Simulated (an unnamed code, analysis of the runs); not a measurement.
# Scatterers in a linear C chain, part 5 of 5

Wanted: T(E), conductance and thermopower of the chain with each of a few defects.

unnamed code; DFT PBEsol, plane waves, PAW; relaxation of a chain's period (the session's first sound run).

So far, conductance of the junction (G₀): step 5 (transmission, 16 atoms, spin collinear, defect one C replaced by Cr) 0.943; step 8 (the open system, 16 atoms, spin collinear, defect two C replaced by Ru, 2 …) 0.853.

**10. Relaxing the junction, 17 atoms, spin none, defect H placed at the side, top site**

This step: DFT PBEsol, plane waves, PAW; relaxation of a junction in a chain, ends held (unnamed code).

System of this step: linear C chain, H placed at the side, top site. The cell holds 17 atoms: 16 C and 1 H. Its edges and angles: a = 7.500 Å, b = 7.500 Å, c = 20.498 Å, α = 90.0°, β = 90.0°, γ = 90.0°. Regions: held atoms, 7 atoms (7 C); free atoms, 10 atoms (9 C and 1 H). Vacuum lies along a and b. The structure's axis is c.

10 atoms at the defect are free to relax, while 7 stay where the perfect chain has them, so that the ends still repeat as a lead.

Contents of input.yaml:

```yaml
crystal:
  lattice:
    - [7.5, 0.0, 0.0]
    - [0.0, 7.5, 0.0]
    - [0.0, 0.0, 20.4980740246]
  atoms:
    - { symbol: C, position: [0.5, 0.5, 0.0] }
    - { symbol: C, position: [0.5, 0.5, 0.0625] }
    - { symbol: C, position: [0.5, 0.5, 0.125] }
    - { symbol: C, position: [0.5, 0.5, 0.1875] }
    - { symbol: C, position: [0.5, 0.5, 0.25] }
    - { symbol: C, position: [0.5, 0.5, 0.3125] }
    - { symbol: C, position: [0.5, 0.5, 0.375] }
    - { symbol: C, position: [0.5, 0.5, 0.4375] }
    - { symbol: C, position: [0.5, 0.5, 0.5] }
    - { symbol: C, position: [0.5, 0.5, 0.5625] }
    - { symbol: C, position: [0.5, 0.5, 0.625] }
    - { symbol: C, position: [0.5, 0.5, 0.6875] }
    - { symbol: C, position: [0.5, 0.5, 0.75] }
    - { symbol: C, position: [0.5, 0.5, 0.8125] }
    - { symbol: C, position: [0.5, 0.5, 0.875] }
    - { symbol: C, position: [0.5, 0.5, 0.9375] }
    - { symbol: H, position: [0.5, 0.638386667, 0.5] }
kpoints:
  mp_grid: { grid: [1, 1, 3] }
scf:
  occupations: { method: fermi_dirac, width: 0.05 }
hamiltonian:
  xc: pbesol
relax:
  constraints: [{ sites: [0, 1, 2, 3, 13, 14, 15] }]
  f_tol: 0.03
  max_steps: 40
```

Started as:

```bash
> dft run input.yaml --threads 4 --pin off --max-ram 8192MiB --backend cpu --events-out ev --progress --plain --runs-dir out
```

Numbers of over 12 decimals in the logs are rounded to 6 here.

The program printed:

```text
[...]
Crystal: 17 atoms, lattice volume = 1153.017 Å³
Basis set: ecut = 420 eV, 22581 PW (Γ), exchange–correlation on 108×108×288 points (8 copies of the dense FFT grid, shifted against one another)
Bands: 50, of which v1, the nominal top of the filled ones, is band 33 counted from 1 (32 counted from 0)
Symmetry: 4 space group operations
[...]
k-points: 2 of 3
[...]
SCF iter   1: F=—  HF=-3943.630643 eV  |F-HF|=—  |Δ(HF+E_count)|=         —  Δρ=5.62e-3  dr2=8.35e-1  ethr=1.77e-3  ⟨swp⟩=13.0  Hψ=660  notcnv=0  defer=13
[...]
SCF iter   7: F=-3943.563713 eV  HF=-3943.563714 eV  |F-HF|=4.60e-7  |Δ(HF+E_count)|=   6.71e-6  Δρ=1.68e-5  dr2=5.06e-6  ethr=3.46e-8  ⟨swp⟩=5.0  Hψ=312  notcnv=0
SCF 1 converged in 7 iterations: F = -3943.563713 eV  dr2 = 5.06e-6
[...]
relax step   1: F+E_penalty+E_count = -3943.56371333 eV  Δ(F+E_penalty+E_count) = +0.000e0 eV  max|allowed force component| = 4.243e0 eV/Å  Δτ_max = 0.0000 Å  (7 SCF iters, dr2 threshold 2.25e-5 eV, accepted)
[...]
SCF iter   5: F=-3943.955001 eV  HF=-3943.955014 eV  |F-HF|=1.26e-5  |Δ(HF+E_count)|=   2.89e-6  Δρ=2.73e-5  dr2=2.46e-5  ethr=1.54e-7  ⟨swp⟩=4.0  Hψ=356  notcnv=0
SCF 2 converged in 5 iterations: F = -3943.955001 eV  dr2 = 2.46e-5
[...]
relax step   2: F+E_penalty+E_count = -3943.95500122 eV  Δ(F+E_penalty+E_count) = -3.913e-1 eV  max|allowed force component| = 1.594e0 eV/Å  Δτ_max = 0.1076 Å  (5 SCF iters, dr2 threshold 1.00e-4 eV, accepted)
[...]
SCF iter   5: F=-3944.255830 eV  HF=-3944.255832 eV  |F-HF|=1.83e-6  |Δ(HF+E_count)|=   1.26e-6  Δρ=3.07e-5  dr2=1.91e-5  ethr=1.54e-7  ⟨swp⟩=3.0  Hψ=356  notcnv=0
SCF 3 converged in 5 iterations: F = -3944.255830 eV  dr2 = 1.91e-5
[...]
relax step   3: F+E_penalty+E_count = -3944.25583049 eV  Δ(F+E_penalty+E_count) = -3.008e-1 eV  max|allowed force component| = 2.913e0 eV/Å  Δτ_max = 0.1908 Å  (5 SCF iters, dr2 threshold 1.00e-4 eV, accepted)
[... from here on, the SCF cycles and remarks between the steps are left out ...]
relax step   4: F+E_penalty+E_count = -3944.54099912 eV  Δ(F+E_penalty+E_count) = -2.852e-1 eV  max|allowed force component| = 2.413e0 eV/Å  Δτ_max = 0.2000 Å  (5 SCF iters, dr2 threshold 1.00e-4 eV, accepted)
relax step   5: F+E_penalty+E_count = -3944.81164095 eV  Δ(F+E_penalty+E_count) = -2.706e-1 eV  max|allowed force component| = 1.189e0 eV/Å  Δτ_max = 0.1914 Å  (7 SCF iters, dr2 threshold 1.00e-4 eV, accepted)
relax step   6: F+E_penalty+E_count = -3944.85005512 eV  Δ(F+E_penalty+E_count) = -3.841e-2 eV  max|allowed force component| = 1.783e-1 eV/Å  Δτ_max = 0.1056 Å  (6 SCF iters, dr2 threshold 1.00e-4 eV, accepted)
relax step   7: F+E_penalty+E_count = -3944.86453828 eV  Δ(F+E_penalty+E_count) = -1.448e-2 eV  max|allowed force component| = 2.914e-1 eV/Å  Δτ_max = 0.1264 Å  (9 SCF iters, dr2 threshold 1.99e-6 eV, accepted)
relax step   8: F+E_penalty+E_count = -3944.86939593 eV  Δ(F+E_penalty+E_count) = -4.858e-3 eV  max|allowed force component| = 1.397e-1 eV/Å  Δτ_max = 0.0471 Å  (8 SCF iters, dr2 threshold 5.31e-6 eV, accepted)
relax step   9: F+E_penalty+E_count = -3944.87070735 eV  Δ(F+E_penalty+E_count) = -1.311e-3 eV  max|allowed force component| = 6.628e-2 eV/Å  Δτ_max = 0.0699 Å  (9 SCF iters, dr2 threshold 4.49e-6 eV, accepted)
relax step  10: F+E_penalty+E_count = -3944.87081439 eV  Δ(F+E_penalty+E_count) = -1.070e-4 eV  max|allowed force component| = 1.221e-2 eV/Å  Δτ_max = 0.0084 Å  (6 SCF iters, dr2 threshold 9.88e-7 eV, accepted)
[...]
SCF iter   2: F=-3944.870814 eV  HF=-3944.870814 eV  |F-HF|=2.15e-8  |Δ(HF+E_count)|=   4.25e-5  Δρ=1.57e-6  dr2=6.84e-8  ethr=1.54e-10  ⟨swp⟩=3.0  Hψ=347  notcnv=0
SCF 11 converged in 2 iterations: F = -3944.870814 eV  dr2 = 6.84e-8
relax step  11: F+E_penalty+E_count = -3944.87081445 eV  Δ(F+E_penalty+E_count) = -6.341e-8 eV  max|allowed force component| = 1.212e-2 eV/Å  Δτ_max = 0.0000 Å  (2 SCF iters, accepted)
SCF converged after 2 iterations
Free energy (F): -3944.870814 eV
[...]
Internal energy: -3944.770402 eV  (E = F + TS)
E sigma→0 (E₀):  -3944.820608 eV
Entropy (-TS):   -0.100412 eV (-5.907 meV/atom)
Fermi energy:    -3.720382 eV
[...]
--- Forces (eV/Å), atoms counted from 1 ---
  atom   1  C      0.00000000     0.00198166     0.00000000
  atom   2  C     -0.00000000    -0.00791437    -0.36597246
  atom   3  C     -0.00000000    -0.02398360     0.81306597
  atom   4  C      0.00000000     0.02848165     0.08423999
  atom   5  C      0.00000000     0.00463538    -0.00167589
  atom   6  C      0.00000000    -0.00321396    -0.00141476
  atom   7  C      0.00000000     0.00282438     0.01036011
  atom   8  C      0.00000000    -0.00258629    -0.01211558
  atom   9  C      0.00000000     0.00390007     0.00000000
  atom  10  C      0.00000000    -0.00258629     0.01211558
  atom  11  C      0.00000000     0.00282438    -0.01036011
  atom  12  C      0.00000000    -0.00321396     0.00141476
  atom  13  C      0.00000000     0.00463538     0.00167589
  atom  14  C      0.00000000     0.02848165    -0.08423999
  atom  15  C     -0.00000000    -0.02398360    -0.81306597
  atom  16  C     -0.00000000    -0.00791437     0.36597246
  atom  17  H      0.00000000    -0.00243780     0.00000000
  max |Σ_I F_I| component: 6.97e-5 eV/Å
--- Relaxed structure (11 steps of the walk, 11 accepted, 0 SCFs on fresh bases) ---
  F+E_penalty+E_count = -3944.87081445 eV   max|allowed force component| = 1.212e-2 eV/Å
  atoms:
    - { symbol: C, position: [0.5, 0.5, 0.0] }
    - { symbol: C, position: [0.5, 0.5, 0.062500] }
    - { symbol: C, position: [0.5, 0.5, 0.125000] }
    - { symbol: C, position: [0.5, 0.5, 0.187500] }
    - { symbol: C, position: [0.5, 0.504176, 0.250976] }
    - { symbol: C, position: [0.5, 0.512262, 0.313046] }
    - { symbol: C, position: [0.5, 0.529729, 0.376787] }
    - { symbol: C, position: [0.5, 0.549818, 0.437944] }
    - { symbol: C, position: [0.5, 0.617480, 0.500000] }
    - { symbol: C, position: [0.5, 0.549818, 0.562056] }
    - { symbol: C, position: [0.5, 0.529729, 0.623213] }
    - { symbol: C, position: [0.5, 0.512262, 0.686954] }
    - { symbol: C, position: [0.5, 0.504176, 0.749024] }
    - { symbol: C, position: [0.5, 0.5, 0.812500] }
    - { symbol: C, position: [0.5, 0.5, 0.875] }
    - { symbol: C, position: [0.5, 0.5, 0.937500] }
    - { symbol: H, position: [0.5, 0.765355, 0.500000] }
```

Wall time 14 s (4 threads of Intel Xeon 6975P-C (Granite Rapids), shared host); peak memory 1 GiB.

The steps of the relaxation:

```tsv
step	energy less that of the first step (eV)	largest force component (eV/Å)
1	0.0000	4.2432
2	-0.3913	1.5942
3	-0.6921	2.9126
4	-0.9773	2.4126
5	-1.2479	1.1893
6	-1.2863	0.1783
7	-1.3008	0.2914
8	-1.3057	0.1397
9	-1.3070	0.0663
10	-1.3071	0.0122
11	-1.3071	0.0121
```

Forces are held to the 4 operations that the run works with; a distortion that breaks them can't arise in this run.

The atoms that moved most (Å):

```tsv
atom	dx	dy	dz	length
H17	0.000	0.952	0.000	0.952
C9	0.000	0.881	0.000	0.881
C10	0.000	0.374	-0.009	0.374
C8	0.000	0.374	0.009	0.374
C11	0.000	0.223	-0.037	0.226
C7	0.000	0.223	0.037	0.226
C12	0.000	0.092	-0.011	0.093
C6	0.000	0.092	0.011	0.093
```

Final coordinates:

```cif
data_structure
_symmetry_space_group_name_H-M 'P 1'
_symmetry_Int_Tables_number 1
_cell_length_a 7.5000
_cell_length_b 7.5000
_cell_length_c 20.4981
_cell_angle_alpha 90.000
_cell_angle_beta 90.000
_cell_angle_gamma 90.000
_cell_volume 1153.02
loop_
_atom_site_label
_atom_site_type_symbol
_atom_site_fract_x
_atom_site_fract_y
_atom_site_fract_z
_atom_site_occupancy
C1 C 0.50000 0.50000 0.00000 1
C2 C 0.50000 0.50000 0.06250 1
C3 C 0.50000 0.50000 0.12500 1
C4 C 0.50000 0.50000 0.18750 1
C5 C 0.50000 0.50418 0.25098 1
C6 C 0.50000 0.51226 0.31305 1
C7 C 0.50000 0.52973 0.37679 1
C8 C 0.50000 0.54982 0.43794 1
C9 C 0.50000 0.61748 0.50000 1
C10 C 0.50000 0.54982 0.56206 1
C11 C 0.50000 0.52973 0.62321 1
C12 C 0.50000 0.51226 0.68695 1
C13 C 0.50000 0.50418 0.74902 1
C14 C 0.50000 0.50000 0.81250 1
C15 C 0.50000 0.50000 0.87500 1
C16 C 0.50000 0.50000 0.93750 1
H17 H 0.50000 0.76535 0.50000 1
```

This step gave:

* energy at zero smearing: -3944.8206 eV

The largest force component on a free atom ends at 0.012 eV/Å, under the limit of 0.03. H ends nearest to C at 1.11 Å. 1 atom of the wire itself, hydrogen apart, moved by over 0.45 Å, up to 0.88 Å.

**11. Transmission, 17 atoms, spin none, defect H placed at the side, top site**

This step: DFT PBEsol, plane waves, PAW; transmission of a junction in a chain (unnamed code).

The transmission is computed for this geometry, without spin, unlike the transmission run before.

Contents of input.yaml:

```yaml
crystal:
  lattice:
    - [7.5, 0.0, 0.0]
    - [0.0, 7.5, 0.0]
    - [0.0, 0.0, 20.4980740246]
  atoms:
    - { symbol: C, position: [0.5, 0.5, 0.0] }
    - { symbol: C, position: [0.5, 0.5, 0.0625] }
    - { symbol: C, position: [0.5, 0.5, 0.125] }
    - { symbol: C, position: [0.5, 0.5, 0.1875] }
    - { symbol: C, position: [0.5, 0.5041757504, 0.2509757187] }
    - { symbol: C, position: [0.5, 0.5122619136, 0.3130462469] }
    - { symbol: C, position: [0.5, 0.5297285526, 0.3767870843] }
    - { symbol: C, position: [0.5, 0.5498178668, 0.437943667] }
    - { symbol: C, position: [0.5, 0.6174796608, 0.5] }
    - { symbol: C, position: [0.5, 0.5498178668, 0.562056333] }
    - { symbol: C, position: [0.5, 0.5297285526, 0.6232129157] }
    - { symbol: C, position: [0.5, 0.5122619136, 0.6869537531] }
    - { symbol: C, position: [0.5, 0.5041757504, 0.7490242813] }
    - { symbol: C, position: [0.5, 0.5, 0.8125] }
    - { symbol: C, position: [0.5, 0.5, 0.875] }
    - { symbol: C, position: [0.5, 0.5, 0.9375] }
    - { symbol: H, position: [0.5, 0.7653547314, 0.5] }
kpoints:
  mp_grid: { grid: [1, 1, 6] }
scf:
  occupations: { method: fermi_dirac, width: 0.05 }
hamiltonian:
  xc: pbesol
output:
  transmission:
    e_range: [-2, 2]
    de: 0.035
    kmesh: [1, 1]
    reduced_basis: true
    leads: [[15, 0]]
  dos: { projected: true, e_range: [-4, 3] }
  write_potential: true
  write_density: true
  volumetric_format: npy
```

The program printed:

```text
[...]
Crystal: 17 atoms, lattice volume = 1153.017 Å³
Basis set: ecut = 420 eV, 22581 PW (Γ)
Bands: 50, of which v1, the nominal top of the filled ones, is band 33 counted from 1 (32 counted from 0)
Symmetry: 4 space group operations
[...]
k-points: 4 of 6
[...]
SCF iter   1: F=—  HF=-3944.902833 eV  |F-HF|=—  |Δ(HF+E_count)|=         —  Δρ=3.98e-3  dr2=1.88e-1  ethr=1.77e-3  ⟨swp⟩=13.2  Hψ=1373  notcnv=0  defer=24
[...]
SCF iter  11: F=-3944.914872 eV  HF=-3944.914872 eV  |F-HF|=2.74e-8  |Δ(HF+E_count)|=   1.55e-8  Δρ=1.68e-6  dr2=7.05e-8  ethr=1.54e-10  ⟨swp⟩=24.0  Hψ=1148  notcnv=0
SCF 1 converged in 11 iterations: F = -3944.914872 eV  dr2 = 7.05e-8
[...]
transmission: 26 of 156 steps passed
transmission: 52 of 156 steps passed
[...]
transmission: 156 of 156 steps passed
[...]
SCF converged after 11 iterations
Free energy (F): -3944.914872 eV
[...]
Internal energy: -3944.835408 eV  (E = F + TS)
E sigma→0 (E₀):  -3944.875140 eV
Entropy (-TS):   -0.079464 eV (-4.674 meV/atom)
Fermi energy:    -3.708624 eV
[...]
--- Band table (eV) ---
  k-point 0: bands = [... 29 lower, -5.9713, -4.8384, -3.7815, -3.7560, -3.7273, -2.2476, -1.1125, -0.8824, ... 13 higher]
  k-point 1: bands = [... 29 lower, -5.6725, -4.8777, -4.1690, -3.7236, -3.3268, -2.2664, -1.4599, -0.8922, ... 13 higher]
  k-point 2: bands = [... 29 lower, -5.3236, -4.9576, -4.5666, -3.6608, -2.8940, -2.3052, -1.9191, -0.9096, ... 13 higher]
  k-point 3: bands = [... 29 lower, -4.9999, -4.9992, -4.9065, -3.6301, -2.5634, -2.3254, -2.2604, -0.9176, ... 13 higher]
--- Transmission ---
  basis      : 497 plane waves across, 26 finite elements along
  points     : 1, standing for a mesh of 1 x 1
[...]
filled         : 9.0 meV over the level at which it is neutral
    channels       : 2.000000e0 a spin
[...]
junction   : crystal 0 to crystal 0, 0.11 to 19.33 Å
    transmission   : 1.015954e0 a spin
    error estimate : 1.093536e-4 a spin from the reduction of the transverse basis, at the most 1.284143e-4 at -1.965000 eV
    conductance    : 1.3989e14 S/m² at 300 K (1.3989e14 on every other energy)
[...]
resistance     : 3.5185e-3 Ω µm² beyond half of each lead's own
```

Wall time 10 s (4 threads); peak memory 1.3 GiB.

This step gave:

```yaml
energy_at_zero_smearing: -3944.8751 eV
transmission_at_the_energy_nearest_the_fermi_level_one_spin: 1.016
step_of_the_lead_s_hamiltonian: 14.6 meV
conductance_of_the_junction: 1.016 G₀
```

Table of transmission, one spin by energy, zero at the Fermi level:

```tsv
energy (eV)	transmission, one spin
-2.000	1.06
-1.895	1.05
-1.790	1.05
-1.685	1.05
-1.615	1.04
-1.510	1.04
-1.405	1.04
-1.300	1.04
-1.195	1.03
-1.090	1.03
-0.985	1.03
-0.915	1.03
-0.810	1.03
-0.705	1.03
-0.600	1.03
-0.495	1.03
-0.390	1.03
-0.285	1.03
-0.215	1.02
-0.110	1.02
-0.005	1.02
0.100	1.01
0.205	1.00
0.310	0.995
0.415	0.985
0.485	0.979
0.590	0.968
0.695	0.958
0.800	0.947
0.905	0.936
1.010	0.925
1.115	0.915
1.185	0.909
1.290	0.900
1.395	0.892
1.500	0.885
1.605	0.879
1.710	0.875
1.815	0.871
1.885	0.869
```

The open channels of the lead, one spin stays at 2 for energy from -2 to 1.99 eV.

Projected DOS an atom over height of the atomic layer and energy from the Fermi level. Layers: C C C C C C C C C C C C C C C C (hydrogen named only where alone); broadened by a Gaussian of 0.15 eV, since few k-points sample the long cell.

Values in states/eV, 22 rows by 16 columns, each cell a mean:
```
0.62 0.05 0.52 0.22 0.31 0.44 0.11 0.55 0.09 0.55 0.11 0.44 0.31 0.22 0.52 0.05
0.14 0.11 0.13 0.13 0.12 0.14 0.11 0.14 0.09 0.14 0.11 0.14 0.12 0.13 0.13 0.11
0.06 0.15 0.07 0.14 0.09 0.10 0.13 0.07 0.10 0.07 0.13 0.10 0.09 0.14 0.07 0.15
0.07 0.12 0.07 0.12 0.08 0.10 0.10 0.08 0.08 0.08 0.10 0.10 0.08 0.12 0.07 0.12
0.06 0.20 0.06 0.20 0.07 0.19 0.08 0.16 0.07 0.16 0.08 0.19 0.07 0.20 0.06 0.20
0.05 0.63 0.05 0.64 0.06 0.59 0.07 0.54 0.10 0.54 0.07 0.59 0.06 0.64 0.05 0.63
0.10 0.49 0.10 0.49 0.11 0.45 0.12 0.42 0.12 0.42 0.12 0.45 0.11 0.49 0.10 0.49
0.12 0.12 0.12 0.12 0.13 0.11 0.14 0.10 0.10 0.10 0.14 0.11 0.13 0.12 0.12 0.12
0.10 0.11 0.10 0.11 0.11 0.10 0.12 0.08 0.08 0.08 0.12 0.10 0.11 0.11 0.10 0.11
0.17 0.14 0.17 0.15 0.16 0.16 0.16 0.16 0.11 0.16 0.16 0.16 0.16 0.15 0.17 0.14
0.56 0.14 0.49 0.26 0.37 0.40 0.24 0.51 0.14 0.51 0.24 0.40 0.37 0.26 0.49 0.14
0.48 0.08 0.42 0.20 0.29 0.35 0.16 0.45 0.07 0.45 0.16 0.35 0.29 0.20 0.42 0.08
0.19 0.09 0.17 0.13 0.13 0.16 0.11 0.17 0.06 0.17 0.11 0.16 0.13 0.13 0.17 0.09
0.16 0.16 0.16 0.15 0.18 0.15 0.17 0.17 0.09 0.17 0.17 0.15 0.18 0.15 0.16 0.16
0.17 0.47 0.32 0.24 0.54 0.20 0.43 0.47 0.15 0.47 0.43 0.20 0.54 0.24 0.32 0.47
0.10 0.44 0.28 0.17 0.52 0.15 0.36 0.46 0.09 0.46 0.36 0.15 0.52 0.17 0.28 0.44
0.12 0.19 0.16 0.13 0.22 0.12 0.18 0.21 0.06 0.21 0.18 0.12 0.22 0.13 0.16 0.19
0.37 0.21 0.19 0.38 0.25 0.16 0.38 0.30 0.10 0.30 0.38 0.16 0.25 0.38 0.19 0.21
0.65 0.30 0.26 0.66 0.37 0.21 0.65 0.48 0.14 0.48 0.65 0.21 0.37 0.66 0.26 0.30
0.32 0.20 0.18 0.32 0.23 0.17 0.31 0.28 0.10 0.28 0.31 0.17 0.23 0.32 0.18 0.20
0.20 0.27 0.34 0.26 0.21 0.29 0.35 0.26 0.12 0.26 0.35 0.29 0.21 0.26 0.34 0.27
0.21 0.56 0.86 0.47 0.24 0.64 0.85 0.47 0.17 0.47 0.85 0.64 0.24 0.47 0.86 0.56
```
Columns: height of the atomic layer (Å) from 0 to 19.2; rows upwards: energy from the Fermi level (eV) from -3.98 to 1.47.

The conductance is 1.02 G₀, with 2 channels a spin open in the lead. The lead's Hamiltonian steps by 14.6 meV, which the program lets pass, though it counts in the error estimate.

**12. Conductance and thermopower from T(E), 17 atoms**

This step: Landauer integrals over the computed T(E), interpolated linearly between its energies (analysis of the runs above).

Numbers from this step:

```yaml
conductance_at_300_k_interpolated_from_t_e: 1.016 G₀
thermopower_at_300_k: 0.3761 μV/K
lorenz_number_over_l0: 0.9990
```

T(E) held rigid; rough near sharp steps of T(E). Table of conductance at 300 K by shift of the leads' level:

```tsv
shift of the leads' level (eV)	conductance at 300 K (G₀)
-1.6	1.04
-1.4	1.04
-1.2	1.03
-1.0	1.03
-0.8	1.03
-0.6	1.03
-0.4	1.03
-0.2	1.02
0.0	1.02
0.2	1.00
0.4	0.987
0.6	0.967
0.8	0.947
1.0	0.926
1.2	0.908
1.4	0.892
1.6	0.880
```

T(E) held rigid; rough near sharp steps of T(E). The thermopower at 300 K by shift of the leads' level:

```tsv
shift of the leads' level (eV)	thermopower at 300 K (μV/K)
-1.65	0.222
-1.55	0.190
-1.45	0.158
-1.40	0.142
-1.30	0.111
-1.20	0.0826
-1.10	0.0579
-1.05	0.0478
-0.95	0.0325
-0.85	0.0250
-0.75	0.0267
-0.65	0.0387
-0.60	0.0486
-0.50	0.0776
-0.40	0.118
-0.30	0.170
-0.20	0.231
-0.15	0.265
-0.05	0.338
0.05	0.414
0.15	0.492
0.20	0.531
0.30	0.603
0.40	0.669
0.50	0.724
0.60	0.766
0.65	0.781
0.75	0.801
0.85	0.805
0.95	0.793
1.05	0.766
1.10	0.748
1.20	0.701
1.30	0.643
1.40	0.576
1.45	0.540
1.55	0.464
1.65	0.385
```

The two levels move by half the bias each and T(E) is held rigid. Table of current from the zero-bias T(E) by bias:

```tsv
bias (V)	current from the zero-bias T(E) (μA)
0.000	0
0.100	7.87
0.200	15.7
0.300	23.6
0.400	31.5
0.500	39.3
0.600	47.1
0.700	55.0
0.800	62.8
0.900	70.6
1.000	78.4
1.100	86.1
1.200	93.9
1.300	102
1.400	109
1.500	117
1.600	125
1.700	132
1.800	140
1.900	148
2.000	155
```

The thermopower is 0.376 μV/K. The Lorenz ratio is 1.00, where the Wiedemann-Franz law gives 1. Moving the level by up to 0.1 eV either way gives 0.30 to 0.45 μV/K.

**13. What came out**

```json
{
  "conductance of the perfect wire": "2.00 G₀",
  "conductance, one C replaced by Cr": "0.943 G₀",
  "thermopower, one C replaced by Cr": "2.90 μV/K",
  "spin polarisation of T at the Fermi level, one C replaced by Cr": "82.6 %",
  "conductance, two C replaced by Ru, 2 periods apart": "0.853 G₀",
  "thermopower, two C replaced by Ru, 2 periods apart": "6.18 μV/K",
  "spin polarisation of T at the Fermi level, two C replaced by Ru, 2 periods apart": "-38.8 %",
  "conductance, H placed at the side, top site": "1.02 G₀",
  "thermopower, H placed at the side, top site": "0.376 μV/K"
}
```

The lowest conductance comes with two C replaced by Ru, 2 periods apart (0.853 G₀) and the highest with H placed at the side, top site (1.02 G₀). With one C replaced by Cr, 47 % of the conductance of that run's own lead (2.00 G₀) is left. With two C replaced by Ru, 2 periods apart, 43 % of the conductance of that run's own lead (2.00 G₀) is left. With H placed at the side, top site, 51 % of the conductance of that run's own lead (2.00 G₀) is left. Transport is coherent and elastic here: the atoms are frozen, so scattering by vibrations plays no part. Adsorbates are named by the site where they were placed; the distances after each relaxation show where they ended. The free region is short: held atoms still bear up to 1.4 eV/Å after a relaxation. No search over magnetic orders was made; another may lie lower. In 2 runs the program finds the step of the lead's Hamiltonian too large, so longer leads may change the transmission. One term of the program's error estimate for a conductance, of a junction or of the perfect wire, reaches 15 % in this session. The adsorbed H moved by 1.0 Å in the relaxation, so the site named is where it was put. A cell with an odd number of electrons ran without spin; a level of the scatterer near the Fermi level could split if spin were allowed. The lead's cell of one atom keeps the chain straight and evenly spaced; a zigzag or dimerised form may lie lower.

[Logs are printed without paths, hosts, clocks, repeated set-up lines and the standing remarks that a program may print on its own settings, such as how far it seeks lower states.]

[Hosts, paths, dates, database ids (printed as entryN), source tags and the programs' standing remarks are cut or masked in the printed files.]
